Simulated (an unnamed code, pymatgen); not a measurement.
## From a powder pattern to the unit cell

The list is the powder pattern of one crystalline phase, taken with neutrons of λ = 1.5402 Å. Its formula is NbRhC2. Its calculated density is 8.89 g/cm³.

The pattern is calculated, not measured: kinematic powder neutron diffraction, constant wavelength, bound coherent scattering lengths of natural elements, Lorentz factor 1/(sin² θ cos θ), nuclear scattering alone (pymatgen; no thermal factor). In this Laue class inequivalent planes fall at the same angle; a line is named by one strong member, which may differ between radiations. Listed are all lines between 0° and 90°, the first 14.

```tsv
2θ (°)	d (Å)	I
32.687	2.7367	0.5
41.716	2.1629	100.0
46.421	1.9540	1.1
57.048	1.6127	59.5
57.516	1.6007	0.2
60.919	1.5192	0.5
63.775	1.4578	49.1
67.321	1.3894	0.2
73.119	1.2929	41.6
76.509	1.2438	0.5
85.049	1.1394	11.2
85.354	1.1361	0.1
85.398	1.1356	0.4
88.282	1.1058	2.0
```

Q: What are the crystal system, the lattice parameters and the possible space groups?

The lines index on hexagonal axes, where 1/d² = 4(h² + hk + k²)/(3a²) + l²/c². Least squares over the listed lines gives 4/(3a²) = 0.128169 and 1/c² = 0.005349 Å⁻².

| 2θ (°) | 1/d² obs | hkl | 1/d² calc |
| --- | --- | --- | --- |
| 32.687 | 0.13352 | 101 | 0.13352 |
| 41.716 | 0.21376 | 104 | 0.21376 |
| 46.421 | 0.26190 | 015 | 0.26191 |
| 57.048 | 0.38450 | 110 | 0.38451 |
| 57.516 | 0.39030 | 107 | 0.39029 |
| 60.919 | 0.43331 | 009 | 0.43331 |
| 63.775 | 0.47053 | 018 | 0.47054 |
| 67.321 | 0.51802 | 021 | 0.51802 |
| 73.119 | 0.59827 | 024 | 0.59827 |
| 76.509 | 0.64641 | 205 | 0.64641 |
| 85.049 | 0.77033 | 0 0 12 | 0.77033 |
| 85.354 | 0.77480 | 027 | 0.77480 |
| 85.398 | 0.77545 | 0 1 11 | 0.77546 |
| 88.282 | 0.81782 | 119 | 0.81782 |

Cell: a = 3.2254 Å, c = 13.6724 Å; volume 123.2 Å³.

All indices obey -h+k+l=3n, so the lattice is rhombohedrally centred (R). The space group sets no further condition on zones or rows. Absences alone leave R3, R-3, R32, R3m and R-3m; intensities must choose among them.

Z = ρV/(1.6605 M) = 8.89 × 123.2/(1.6605 × 219.83) = 3.00, so Z = 3.

The structure behind the pattern is NbRhC2 in R-3m (no. 166):

| site | atom | x | y | z |
| --- | --- | --- | --- | --- |
| 3b | Rh | 2/3 | 1/3 | 5/6 |
| 3a | Nb | 0 | 0 | 0 |
| 6c | C | 1/3 | 2/3 | 0.9123 |

A made-up structure: cell and coordinates come from a PBEsol relaxation of a made-up starting structure.

Run times and hardware (NbRhC2), all on 4 threads of AMD EPYC 7B13 (Zen 3), shared host:

| program | run | level | atoms | k-mesh | cutoff | wall time |
| --- | --- | --- | --- | --- | --- | --- |
| pymatgen | neutron powder pattern | – | – | – | – | 1.4 s |
| unnamed code | cell relaxation | PBEsol | 4 | 10×10×10 | 420 eV | 11 s |

[Logs are printed without paths, hosts, clocks, repeated set-up lines and the standing remarks that a program may print on its own settings, such as how far it seeks lower states.]

[A formula made up here can match a known compound.]
